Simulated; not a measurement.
# Simulated STM of Ta(100)-(2x1) missing row, part 2 of 4

What would an STM show on Ta(100)-(2x1) missing row at several biases?

Plane-wave DFT, PBE, built-in PAW (the session's first sound run).

So far, work function, upper face (eV): step 2 (relaxing the slab) 3.61.

## Step 3: Band densities for the images

This step: plane-wave DFT, PBE, built-in PAW; Tersoff-Hamann images.

In the Tersoff-Hamann model the current follows the density of the states between the Fermi level and the bias, at the tip's place. That density is a faint tail, so the mesh is dense, empty bands are added and converged tightly, and narrow windows give the spectrum.

Contents of input.yaml:

```yaml
crystal:
  lattice:
    - [6.62, 0.0, 0.0]
    - [0.0, 3.31, 0.0]
    - [0.0, 0.0, 23.62]
  atoms:
    - { symbol: Ta, position: [0.0, 0.0, 0.3598645216] }
    - { symbol: Ta, position: [0.5, 0.0, 0.3598645216] }
    - { symbol: Ta, position: [0.25, 0.5, 0.4299322608] }
    - { symbol: Ta, position: [0.75, 0.5, 0.4299322608] }
    - { symbol: Ta, position: [0.0, 0.0, 0.4986553897] }
    - { symbol: Ta, position: [0.5, 0.0, 0.5001017407] }
    - { symbol: Ta, position: [0.2439604565, 0.5, 0.5701838891] }
    - { symbol: Ta, position: [0.7560395435, 0.5, 0.5701838891] }
    - { symbol: Ta, position: [0.0, 0.0, 0.6294528773] }
kpoints:
  mp_grid: { grid: [10, 18, 1] }
hamiltonian:
  xc: pbe
scf:
  occupations: { method: fermi_dirac, width: 0.05 }
  convergence: { dr2_threshold: 1.0e-09 }
  n_extra_bands: 20
efield:
  axis: 3
  dipole_correction: true
  ramp_position: 0.97
  ramp_width: 0.06
output:
  band_densities:
    - { e_range: [-0.1, 0] }
    - { e_range: [-0.5, 0] }
    - { e_range: [-1.0, 0] }
    - { e_range: [0, 0.1] }
    - { e_range: [0, 0.5] }
    - { e_range: [0, 1.0] }
    - { e_range: [-2.0, -1.8] }
    - { e_range: [-1.8, -1.6] }
    - { e_range: [-1.6, -1.4] }
    - { e_range: [-1.4, -1.2] }
    - { e_range: [-1.2, -1.0] }
    - { e_range: [-1.0, -0.8] }
    - { e_range: [-0.8, -0.6] }
    - { e_range: [-0.6, -0.4] }
    - { e_range: [-0.4, -0.2] }
    - { e_range: [-0.2, 0.0] }
    - { e_range: [0.0, 0.2] }
    - { e_range: [0.2, 0.4] }
    - { e_range: [0.4, 0.6] }
    - { e_range: [0.6, 0.8] }
    - { e_range: [0.8, 1.0] }
    - { e_range: [1.0, 1.2] }
    - { e_range: [1.2, 1.4] }
    - { e_range: [1.4, 1.6] }
    - { e_range: [1.6, 1.8] }
    - { e_range: [1.8, 2.0] }
  band_residual_tolerance: 0.0001
  dos: { projected: true, e_range: [-5, 4] }
  write_potential: true
  write_density: true
  volumetric_format: npy
```

Command:

```
dft run input.yaml --threads 4 --pin off --max-ram 6144MiB --backend cpu --events-out ev --progress --plain --runs-dir out
```

Numbers of over 12 decimals in the logs are rounded to 6 here.

Output:

```text
[...]
Crystal: 9 atoms, lattice volume = 517.566 Å³
Basis set: ecut = 420 eV, 10171 PW (Γ)
Bands: 79, of which v1, the nominal top of the filled ones, is band 59 counted from 1 (58 counted from 0)
Symmetry: 4 space group operations
[...]
k-points: 60 of 180
[...]
SCF iter   1: F=—  HF=-89382.739118 eV  |F-HF|=—  |Δ(HF+E_count)|=         —  Δρ=6.44e-3  dr2=2.22e0  ethr=1.77e-3  p=-0.005 e·Å  D=-1.65e-3 V/Å  ΔV_dip=0.04 eV  dr2_dipole=1.17e-1  V_vac-E_F(+/−)=4.09/4.05 eV  ⟨swp⟩=9.6  Hψ=22893  notcnv=0  defer=163
[...]
SCF iter  11: F=-89382.626131 eV  HF=-89382.626131 eV  |F-HF|=2.33e-10  |Δ(HF+E_count)|=   1.05e-9  Δρ=1.30e-7  dr2=3.97e-10  ethr=1.00e-12  p=0.049 e·Å  D=1.72e-2 V/Å  ΔV_dip=-0.41 eV  dr2_dipole=2.50e-12  V_vac-E_F(+/−)=3.60/4.01 eV  ⟨swp⟩=19.7  Hψ=19953  notcnv=0
SCF 1 converged in 11 iterations: F = -89382.626131 eV  dr2 = 3.97e-10
[...]
SCF converged after 11 iterations
Free energy (F): -89382.626131 eV
[...]
Internal energy: -89382.552545 eV  (E = F + TS)
E sigma→0 (E₀):  -89382.589338 eV
Entropy (-TS):   -0.073586 eV (-8.176 meV/atom)
Fermi energy:    3.448219 eV
Dipole field:    D = 0.017167 V/Å  (p = 0.049101 e·Å, saw-weighted, corrected)
Work function:   Φ+ = 3.6007 eV   Φ− = 4.0062 eV
[...]
--- Band table (eV; the first three rows and the last of 60) ---
  k-point 0: bands = [... 55 lower, 3.3782, 3.3798, 3.7151, 3.8924, 3.8983, 4.1781, 4.1828, 4.1952, ... 16 higher]
  k-point 1: bands = [... 55 lower, 3.3751, 3.5443, 3.6976, 3.8481, 3.9424, 3.9629, 4.1938, 4.2008, ... 16 higher]
  k-point 2: bands = [... 55 lower, 3.4275, 3.5901, 3.6513, 3.7494, 3.8124, 4.0091, 4.0816, 4.2091, ... 16 higher]
  k-point 59: bands = [... 55 lower, 2.8874, 2.9310, 3.1241, 3.2120, 3.3161, 3.8022, 3.8309, 4.0242, ... 16 higher]
--- Band densities, each state counted as filled ---
  window                                       electrons  max residual (eV)  cut levels
  e_range: [-0.1, 0]                            0.733333             3.8e-6           0
  e_range: [-0.5, 0]                            5.211111             3.8e-6           0
  e_range: [-1, 0]                             11.866667             3.8e-6           0
  e_range: [0, 0.1]                             1.000000             1.4e-5           0
  e_range: [0, 0.5]                             5.644444             4.1e-5           0
  e_range: [0, 1]                              11.533333             4.1e-5           0
  e_range: [-2, -1.8]                           1.977778             3.4e-6           0
  e_range: [-1.8, -1.6]                         2.188889             3.4e-6           0
  e_range: [-1.6, -1.4]                         3.355556             3.2e-6           0
  e_range: [-1.4, -1.2]                         2.866667             3.4e-6           0
  e_range: [-1.2, -1]                           2.577778             3.4e-6           0
  e_range: [-1, -0.8]                           2.722222             3.3e-6           0
  e_range: [-0.8, -0.6]                         2.622222             3.4e-6           0
  e_range: [-0.6, -0.4]                         2.377778             3.3e-6           0
  e_range: [-0.4, -0.2]                         2.355556             3.4e-6           0
  e_range: [-0.2, 0]                            1.788889             3.8e-6           0
  e_range: [0, 0.2]                             1.911111             2.6e-5           0
  e_range: [0.2, 0.4]                           2.400000             4.1e-5           0
  e_range: [0.4, 0.6]                           2.944444             3.5e-5           0
  e_range: [0.6, 0.8]                           2.233333             3.5e-5           0
  e_range: [0.8, 1]                             2.044444             3.3e-5           0
  e_range: [1, 1.2]                             1.888889             3.5e-5           0
  e_range: [1.2, 1.4]                           1.355556             3.4e-5           0
  e_range: [1.4, 1.6]                           1.311111             3.4e-5           0
  e_range: [1.6, 1.8]                           1.777778             2.7e-5           0
  e_range: [1.8, 2]                             2.000000             3.5e-5           0
```

Elapsed: 27 s, on 4 threads of AMD EPYC 9R45, shared host; peak memory 2.9 GiB; 1.7 min of CPU time.

Numbers from this step:

* energy at zero smearing: -89382.5893 eV
* work function, upper face: 3.601 eV
* work function, lower face: 4.006 eV
* dipole along the normal: 0.04910 e·Å
* decay constant at -0.1 V: 1.080 Å⁻¹
* decay constant at -0.5 V: 1.033 Å⁻¹
* decay constant at -1 V: 1.057 Å⁻¹
* decay constant at +0.1 V: 1.000 Å⁻¹
* decay constant at +0.5 V: 0.9606 Å⁻¹
* decay constant at +1 V: 0.8842 Å⁻¹
* step between the vacuum levels: -0.4055 eV

Tip height over the top atom over a1 and a2. Constant current at the density 2.870e-05 e/Å^3, sample bias +0.1 V.

Values in Å, 12 rows by 16 columns, each cell a mean:
```
3.81 3.78 3.68 3.54 3.33 3.06 2.78 2.52 2.48 2.68 2.95 3.24 3.47 3.64 3.76 3.81
3.82 3.79 3.69 3.55 3.34 3.07 2.80 2.54 2.50 2.70 2.97 3.26 3.49 3.65 3.77 3.82
3.84 3.80 3.71 3.57 3.36 3.10 2.82 2.56 2.53 2.73 3.00 3.28 3.50 3.66 3.78 3.83
3.85 3.82 3.72 3.59 3.38 3.12 2.85 2.59 2.55 2.75 3.02 3.30 3.52 3.68 3.79 3.84
3.86 3.83 3.74 3.60 3.40 3.13 2.87 2.61 2.57 2.77 3.04 3.31 3.54 3.69 3.80 3.85
3.87 3.83 3.74 3.60 3.40 3.14 2.87 2.62 2.58 2.78 3.04 3.32 3.54 3.70 3.81 3.86
3.86 3.83 3.74 3.60 3.40 3.14 2.87 2.62 2.58 2.78 3.04 3.32 3.54 3.70 3.81 3.86
3.86 3.82 3.73 3.59 3.39 3.13 2.86 2.60 2.56 2.76 3.03 3.31 3.53 3.69 3.80 3.85
3.84 3.81 3.72 3.58 3.37 3.11 2.84 2.58 2.54 2.74 3.01 3.29 3.51 3.67 3.79 3.84
3.83 3.80 3.70 3.56 3.35 3.08 2.81 2.55 2.51 2.71 2.98 3.27 3.49 3.66 3.77 3.82
3.82 3.78 3.69 3.54 3.34 3.06 2.79 2.53 2.49 2.69 2.96 3.25 3.48 3.64 3.76 3.81
3.81 3.78 3.68 3.54 3.33 3.05 2.77 2.52 2.48 2.68 2.95 3.24 3.47 3.64 3.75 3.80
```
Columns: a1 from 0 to 0.978; rows upwards: a2 from 0 to 0.958.

Tip height over the top atom over a1 and a2. Constant current at the density 1.474e-04 e/Å^3, sample bias +0.5 V.

Ten even steps from '_' (2.66 Å) to '@' (3.85 Å):
```
@@@@%%%%##**++==--..______..::--++**##%%%%@@@@
@@@@%%%%##**++==--..______..::--++**##%%%%@@@@
@@@@@@%%##**++==--..______..::--++**##%%%%@@@@
@@@@@@%%##**++==--..______..::--++**##%%%%@@@@
@@@@@@%%####**==--::______..::==++**##%%%%@@@@
@@@@@@%%%%##**==--::..____..::==++**##%%@@@@@@
@@@@@@%%%%##**==--::..____..::==++**##%%@@@@@@
@@@@@@%%%%##**++--::..____..--==++**##%%@@@@@@
@@@@@@@@%%##**++--::..____..--==++**##%%@@@@@@
@@@@@@@@%%##**++--::..__....--==++####%%@@@@@@
@@@@@@@@%%##**++--::..__....--==++##%%%%@@@@@@
@@@@@@@@%%##**++--::..__....--==++##%%%%@@@@@@
@@@@@@@@%%##**++--::..__....--==++##%%%%@@@@@@
@@@@@@@@%%##**++--::..__....--==++####%%@@@@@@
@@@@@@@@%%##**++--::..____..--==++**##%%@@@@@@
@@@@@@%%%%##**++--::..____..--==++**##%%@@@@@@
@@@@@@%%%%##**==--::..____..::==++**##%%@@@@@@
@@@@@@%%%%##**==--::..____..::==++**##%%@@@@@@
@@@@@@%%####**==--::______..::==++**##%%%%@@@@
@@@@@@%%##**++==--..______..::--++**##%%%%@@@@
@@@@@@%%##**++==--..______..::--++**##%%%%@@@@
@@@@%%%%##**++==--..______..::--++**##%%%%@@@@
@@@@%%%%##**++==--..______..::--++**##%%%%@@@@
@@@@%%%%##**++==--..______..::--++**##%%%%@@@@
```
Columns: a1 from 0 to 0.978; rows upwards: a2 from 0 to 0.958.

Tip height over the top atom over a1 and a2. Constant current at the density 8.996e-05 e/Å^3, sample bias -0.5 V.

Ten even steps from '_' (2.07 Å) to '@' (3.88 Å):
```
@@@@@@@@%%##**++==::..____..--++**##%%%%@@@@@@
@@@@@@@@%%##**++==::..____..--++**##%%%%@@@@@@
@@@@@@@@%%##**++==::..____..--++**##%%%%@@@@@@
@@@@@@@@%%####++==::..____::--++**##%%%%@@@@@@
@@@@@@@@%%####++==::..____::--++**##%%%%@@@@@@
@@@@@@@@%%####++==--..____::--++**##%%%%@@@@@@
@@@@@@@@%%%%##**==--..____::--++**##%%@@@@@@@@
@@@@@@@@%%%%##**==--..____::==++**##%%@@@@@@@@
@@@@@@@@%%%%##**==--..____::==++**##%%@@@@@@@@
@@@@@@@@%%%%##**==--..__..::==++**##%%@@@@@@@@
@@@@@@@@%%%%##**==--..__..::==++**##%%@@@@@@@@
@@@@@@@@%%%%##**==--..__..::==++**##%%@@@@@@@@
@@@@@@@@%%%%##**==--..__..::==++**##%%@@@@@@@@
@@@@@@@@%%%%##**==--..__..::==++**##%%@@@@@@@@
@@@@@@@@%%%%##**==--..____::==++**##%%@@@@@@@@
@@@@@@@@%%%%##**==--..____::==++**##%%@@@@@@@@
@@@@@@@@%%%%##**==--..____::--++**##%%@@@@@@@@
@@@@@@@@%%####++==--..____::--++**##%%%%@@@@@@
@@@@@@@@%%####++==::..____::--++**##%%%%@@@@@@
@@@@@@@@%%####++==::..____::--++**##%%%%@@@@@@
@@@@@@@@%%##**++==::..____..--++**##%%%%@@@@@@
@@@@@@@@%%##**++==::..____..--++**##%%%%@@@@@@
@@@@@@@@%%##**++==::..____..--++**##%%%%@@@@@@
@@@@@@@@%%##**++==::..____..--++**##%%%%@@@@@@
```
Columns: a1 from 0 to 0.978; rows upwards: a2 from 0 to 0.958.

Tip height over the top atom over a1 and a2. Constant current at the density 1.278e-04 e/Å^3, sample bias -1 V.

Ten even steps from '_' (2.42 Å) to '@' (3.84 Å):
```
@@@@@@%%%%##**++==::______..--==**##%%%%@@@@@@
@@@@@@@@%%##**++==::______..--==**##%%%%@@@@@@
@@@@@@@@%%##**++==::..____..--==**##%%%%@@@@@@
@@@@@@@@%%##**++==::..____..--==**##%%%%@@@@@@
@@@@@@@@%%##**++==::..____..--==**##%%%%@@@@@@
@@@@@@@@%%##**++==::..____..--++**##%%%%@@@@@@
@@@@@@@@%%##**++==::..____::--++**##%%%%@@@@@@
@@@@@@@@%%##**++==::..____::--++**##%%%%@@@@@@
@@@@@@@@%%##**++==::..____::--++**##%%%%@@@@@@
@@@@@@@@%%##**++==::..____::--++**##%%%%@@@@@@
@@@@@@@@%%##**++==::..____::--++**##%%@@@@@@@@
@@@@@@@@%%##**++==::..____::--++**##%%@@@@@@@@
@@@@@@@@%%##**++==::..____::--++**##%%@@@@@@@@
@@@@@@@@%%##**++==::..____::--++**##%%%%@@@@@@
@@@@@@@@%%##**++==::..____::--++**##%%%%@@@@@@
@@@@@@@@%%##**++==::..____::--++**##%%%%@@@@@@
@@@@@@@@%%##**++==::..____::--++**##%%%%@@@@@@
@@@@@@@@%%##**++==::..____..--++**##%%%%@@@@@@
@@@@@@@@%%##**++==::..____..--==**##%%%%@@@@@@
@@@@@@@@%%##**++==::..____..--==**##%%%%@@@@@@
@@@@@@@@%%##**++==::..____..--==**##%%%%@@@@@@
@@@@@@@@%%##**++==::______..--==**##%%%%@@@@@@
@@@@@@%%%%##**++==::______..--==**##%%%%@@@@@@
@@@@@@%%%%##**++==::______..--==**##%%%%@@@@@@
```
Columns: a1 from 0 to 0.978; rows upwards: a2 from 0 to 0.958.

Density over a1 and a2. Constant height 3.5 Å over the top atom, sample bias -1 V.

Ten even steps from '_' (0.24 × 1e-4 e/Å³) to '@' (2.69 × 1e-4 e/Å³):
```
@@%%%%**++==--....____________..::--==**##%%%%
@@%%%%**++==--....____________..::--==**##%%@@
@@%%%%##++==--::..____________..::--++**##%%@@
@@@@%%##++==--::..____________..::--++**##%%@@
@@@@%%##++==--::..____________..::--++**##%%@@
@@@@%%##++==--::..____________..::--++**##%%@@
@@@@%%##**==--::..____________..::--++**%%@@@@
@@@@%%##**==--::..____________..::--++**%%@@@@
@@@@%%##**==--::..____________..::==++**%%@@@@
@@@@%%##**==--::..____________..::==++**%%@@@@
@@@@%%##**==--::..____________..::==++**%%@@@@
@@@@%%##**==--::..____________..::==++**%%@@@@
@@@@%%##**==--::..____________..::==++**%%@@@@
@@@@%%##**==--::..____________..::==++**%%@@@@
@@@@%%##**==--::..____________..::==++**%%@@@@
@@@@%%##**==--::..____________..::--++**%%@@@@
@@@@%%##**==--::..____________..::--++**%%@@@@
@@@@%%##++==--::..____________..::--++**##%%@@
@@@@%%##++==--::..____________..::--++**##%%@@
@@@@%%##++==--::..____________..::--++**##%%@@
@@%%%%##++==--::..____________..::--++**##%%@@
@@%%%%**++==--....____________..::--==**##%%@@
@@%%%%**++==--....____________..::--==**##%%%%
@@%%%%**++==--....____________..::--==**##%%%%
```
Columns: a1 from 0 to 0.978; rows upwards: a2 from 0 to 0.958.

Local density of states 4 A over the top atom against energy, zero at the Fermi level; values in e/(Å³ eV):

```
energy (eV)  mean over the cell  over Ta (atom 9)
      -1.90              5.4e-6            8.3e-6
      -1.70              4.6e-6            4.4e-6
      -1.50              6.3e-6            5.3e-6
      -1.30              1.1e-5            1.0e-5
      -1.10              2.2e-5            2.0e-5
      -0.90              1.9e-5            2.4e-5
      -0.70              1.8e-5            2.8e-5
      -0.50              4.9e-5            9.8e-5
      -0.30              8.7e-5            1.7e-4
      -0.10              5.0e-5            8.9e-5
      -0.05              2.9e-5            4.8e-5
       0.05              1.1e-4            2.0e-4
       0.10              1.3e-4            2.3e-4
       0.30              1.2e-4            1.9e-4
       0.50              1.3e-4            1.8e-4
       0.70              2.4e-4            3.9e-4
       0.90              4.7e-4            8.2e-4
       1.10              6.3e-4           0.00133
       1.30              7.1e-4           0.00136
       1.50             0.00109           0.00221
       1.70              3.4e-4            6.8e-4
       1.90              5.1e-4           0.00115
```

States from 0 to 0.5 eV. Planar mean of the window's density against height over the top atom:

| height over the top atom (Å) | planar mean of the window's density (e/Å³) |
| --- | --- |
| 1.50 | 0.00494 |
| 1.75 | 0.00336 |
| 2.00 | 0.00223 |
| 2.25 | 0.00145 |
| 2.50 | 9.3e-4 |
| 2.75 | 5.9e-4 |
| 3.00 | 3.8e-4 |
| 3.25 | 2.4e-4 |
| 3.50 | 1.5e-4 |
| 3.75 | 9.2e-5 |
| 4.00 | 5.7e-5 |
| 4.25 | 3.5e-5 |
| 4.50 | 2.2e-5 |
| 4.75 | 1.3e-5 |
| 5.00 | 8.1e-6 |
| 5.25 | 4.9e-6 |
| 5.50 | 3.0e-6 |
| 5.75 | 1.8e-6 |
| 6.00 | 1.1e-6 |
| 6.25 | 6.8e-7 |
| 6.50 | 4.2e-7 |
| 6.75 | 2.6e-7 |
| 7.00 | 1.6e-7 |

Projected DOS per atom over height of the atomic layer and energy from the Fermi level. Layers: Ta2 Ta2 Ta2 Ta2 Ta from below.

Ten even steps from '_' (0.16 states/eV) to '@' (3.08 states/eV), each cell a mean:
```
::----==::
..::----::
::......--
++....::++
--__....++
::..__::::
++....--::
@@::::::--
--..::::==
==::::--**
++::--==++
==----==++
==++++++++
==--::--::
......::::
..::::::::
::::::....
::--::::..
..::::::..
__....____
__________
__________
```
Columns: height of the atomic layer (Å) from 8.5 to 14.9 (not evenly spaced); rows upwards: energy from the Fermi level (eV) from -4.97 to 3.29.

(Part 2 of 4 ends here.)

[Logs are printed without paths, hosts, clocks, repeated set-up lines and the standing remarks that a program may print on its own settings, such as how far it seeks lower states.]

[Hosts, paths, dates, database ids (printed as entryN), source tags and the programs' standing remarks are cut or masked in the printed files.]
